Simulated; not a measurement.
# InTe monolayer under uniaxial strain along the armchair direction, normal to a, with the width clamped, part 2 of 2

Aim: how do the optical modes of InTe monolayer shift and split under this strain?

DFT PBE, scalar-relativistic, plane waves, PAW; PAW set soft_1.

So far, highest optical mode at the zone centre (no LO-TO term) (cm⁻¹): step 4 (zone-centre response at rest) 194; step 6 (strain 5 %) 187.

## (7) Relaxation of a member: uniaxial strain of -3 % along the armchair direction, normal to a, with the width clamped (continued)

Relaxation path:

| step | energy less that of the first step (eV) | largest force component (eV/Å) |
| --- | --- | --- |
| 1 | 0.0000 | 0.0698 |
| 2 | 0.0001 | 0.0894 |
| 3 | -0.0012 | 0.0047 |
| 4 | -0.0012 | 0.0013 |
| 5 | -0.0012 | 0.0000 |

Relaxation step 2 was tried and not accepted.

Forces are held to the 4 operations that the run works with; a distortion that breaks them can't arise in this run.

The atoms that moved most (Å):

| atom | dx | dy | dz | length |
| --- | --- | --- | --- | --- |
| Te3 | 0.000 | 0.005 | 0.011 | 0.012 |
| Te4 | 0.000 | 0.005 | -0.011 | 0.012 |
| In1 | 0.000 | -0.005 | -0.001 | 0.005 |
| In2 | 0.000 | -0.005 | 0.001 | 0.005 |

Final coordinates:

```xyz
4
Lattice="4.3832 0.0000 0.0000 -2.1916 3.6821 0.0000 0.0000 0.0000 34.5000" Properties=species:S:1:pos:R:3
In    0.0000    2.4406   12.4089
In    0.0000    2.4406    9.5911
Te    2.1916    1.2415   13.8268
Te    2.1916    1.2415    8.1732
```

Numbers from this step:

```
gap on the k-mesh : 1.568 eV
area per atom     : 4.035 Å²
```

The largest force component left is 0.022 meV/Å.

## (8) Zone-centre modes of the member: uniaxial strain of -3 % along the armchair direction, normal to a, with the width clamped

The zone-centre modes follow for uniaxial strain of -3 % along the armchair direction, normal to a, with the width clamped.

input.yaml

```yaml
crystal:
  lattice:
    - [4.383239342, 0.0, 0.0]
    - [-2.191619671, 3.6821167225, 0.0]
    - [0.0, 0.0, 34.500008]
  atoms:
    - { symbol: In, position: [0.3314103358, 0.6628206716, 0.3596773095] }
    - { symbol: In, position: [0.3314103358, 0.6628206716, 0.278003702] }
    - { symbol: Te, position: [0.6685896642, 0.3371793284, 0.4007754497] }
    - { symbol: Te, position: [0.6685896642, 0.3371793284, 0.2369055618] }
  periodic: [true, true, false]
kpoints:
  mp_grid: { grid: [9, 9, 1] }
hamiltonian:
  xc: pbe
  pseudopotentials: { kind: paw, paw: { folder: soft_1 } }
scf:
  occupations: { method: fixed }
output:
  eigenvalues: true
phonons:
  method: dfpt
```

Run with:

```sh
$ dft run input.yaml --threads 4 --pin off --max-ram 16384MiB --backend cpu --events-out ev --progress --plain --runs-dir out
```

Elapsed: 2.1 min, on 4 threads of Intel Xeon Platinum 8488C (Sapphire Rapids), shared host; peak memory 2.2 GiB.

This step gave:

```yaml
sum_rule_residual_before_enforcement: 1.40e-4 eV/Å²
highest_optical_mode_at_the_zone_centre_no_lo_to_term: 198.2 cm⁻¹
lowest_optical_zone_centre_mode: 30.9 cm⁻¹
```

Without the LO-TO term. Patterns of degenerate modes are one choice out of their space. Modes at Γ, with each element's share of the kinetic energy:

| mode | frequency (cm⁻¹) | symmetry | In % | Te % |
| --- | --- | --- | --- | --- |
| 1 | 0.0 | acoustic | 47 | 53 |
| 2 | 0.0 | acoustic | 47 | 53 |
| 3 | 0.0 | acoustic | 47 | 53 |
| 4 | 30.9 | B1 | 48 | 52 |
| 5 | 31.6 | A2 | 49 | 51 |
| 6 | 80.9 | A1 | 16 | 84 |
| 7 | 132.5 | A2 | 51 | 49 |
| 8 | 133.5 | B1 | 52 | 48 |
| 9 | 137.0 | B2 | 53 | 47 |
| 10 | 137.6 | A1 | 53 | 47 |
| 11 | 157.7 | B1 | 53 | 47 |
| 12 | 198.2 | A1 | 84 | 16 |

The lowest optical mode is real, 30.9 cm⁻¹, and the highest lies at 198.2 cm⁻¹.

Between step 4 and this run (strain -3 %) the value for the highest optical mode at the zone centre (no LO-TO term) moves from 194 cm⁻¹ to 198 cm⁻¹ (+2 %).

## (9) All members side by side

The members are set side by side, also those not shown above.

Energies are extrapolated to zero smearing, and E0 is that at rest; the cell is clamped and the atoms are relaxed. State of the crystal along the series:

| strain (%) | E - E0 (meV/atom) | gap on mesh (eV) |
| --- | --- | --- |
| -3 | 5.032 | 1.568 |
| -2 | 2.205 | 1.517 |
| -1 | 0.5434 | 1.431 |
| 0 | 0 | 1.345 |
| 1 | 0.5302 | 1.256 |
| 2 | 2.081 | 1.168 |
| 3 | 4.606 | 1.082 |
| 4 | 8.062 | 0.997 |
| 5 | 12.4 | 0.9143 |

Optical modes are counted from below at rest and tracked from member to member by their patterns, and modes that stay within 0.3 cm⁻¹ of each other stand once; labels, where given, are those at rest, then, where named, those of the strained cell; the cell is clamped and the atoms are relaxed. Optical modes along the series:

| strain (%) | optical mode 1 E'' to A2 single part (cm⁻¹) | optical mode 2 E'' single part (cm⁻¹) | optical mode 3 A1' to A1 (cm⁻¹) | optical mode 4 E'' single part (cm⁻¹) | optical mode 5 E'' to A2 single part (cm⁻¹) | optical mode 6 E' to A1 single part (cm⁻¹) | optical mode 7 E' single part (cm⁻¹) | optical mode 8 A2'' (cm⁻¹) | optical mode 9 A1' to A1 (cm⁻¹) |
| --- | --- | --- | --- | --- | --- | --- | --- | --- | --- |
| -3 | 31.57 | 30.9 | 80.9 | 133.5 | 132.5 | 137.6 | 137 | 157.7 | 198.2 |
| -2 | 31.48 | 31.03 | 80.44 | 132.6 | 131.8 | 136.8 | 136.3 | 156 | 196.8 |
| -1 | 31.37 | 31.14 | 79.97 | 131.6 | 131.1 | 135.9 | 135.6 | 154.4 | 195.4 |
| 0 | 31.24 | 31.24 | 79.46 | 130.5 | 130.5 | 134.9 | 134.9 | 152.7 | 194 |
| 1 | 31.1 | 31.33 | 78.94 | 129.2 | 129.8 | 133.8 | 134.2 | 151 | 192.6 |
| 2 | 30.95 | 31.4 | 78.38 | 127.7 | 129.1 | 132.5 | 133.4 | 149.3 | 191.2 |
| 3 | 30.79 | 31.47 | 77.79 | 126.1 | 128.5 | 131.1 | 132.8 | 147.6 | 189.7 |
| 4 | 30.6 | 31.51 | 77.17 | 124.3 | 127.9 | 129.6 | 132.1 | 145.8 | 188.2 |
| 5 | 30.41 | 31.54 | 76.51 | 122.5 | 127.3 | 128.1 | 131.4 | 144.1 | 186.7 |

Value and slope at zero strain of a cubic (a lower polynomial where under five rows exist) through the rows within 2 % of rest. Slopes at rest:

| mode | frequency (cm⁻¹) | shift per percent of strain (cm⁻¹) |
| --- | --- | --- |
| optical mode 1 E'' to A2 single part | 31.2 | -0.14 |
| optical mode 2 E'' single part | 31.2 | 0.1 |
| optical mode 3 A1' to A1 | 79.5 | -0.51 |
| optical mode 4 E'' single part | 130.5 | -1.23 |
| optical mode 5 E'' to A2 single part | 130.5 | -0.67 |
| optical mode 6 E' to A1 single part | 134.9 | -1.07 |
| optical mode 7 E' single part | 134.9 | -0.71 |
| optical mode 8 A2'' | 152.7 | -1.69 |
| optical mode 9 A1' to A1 | 194 | -1.4 |

## (10) What came out

| Item | Value |
| --- | --- |
| members | 9 |
| highest optical mode at the zone centre (no LO-TO term), at rest | 194.0 cm⁻¹ |
| optical mode 6 E' to A1 single part, shift per percent | -1.07 cm⁻¹ |
| optical mode 7 E' single part, shift per percent | -0.71 cm⁻¹ |
| optical mode 8 A2'', shift per percent | -1.69 cm⁻¹ |
| optical mode 9 A1' to A1, shift per percent | -1.40 cm⁻¹ |

In words: The strain lowers the symmetry: the level at 134.9 cm⁻¹ splits, into 128.1 and 131.4 cm⁻¹ at +5 %. The fastest shift in the table of slopes is -1.7 cm⁻¹ for each percent (optical mode 8 A2''). The width is clamped, so the contraction across the strain that a free sheet shows is left out. These are harmonic frequencies at zero temperature: anharmonic shifts, linewidths and thermal expansion are left out. Spin-orbit coupling is left out, which can matter for the heavy elements here. The starting cell was built on a prototype and not taken from a measurement. Only the zone centre was solved, so an instability at another wavevector cannot show here. In a sheet the LO-TO splitting vanishes at the zone centre, so no such term is missing here.

[Logs are printed without paths, hosts, clocks, repeated set-up lines and the standing remarks that a program may print on its own settings, such as how far it seeks lower states.]

[Hosts, paths, dates, database ids (printed as entryN), source tags and the programs' standing remarks are cut or masked in the printed files.]
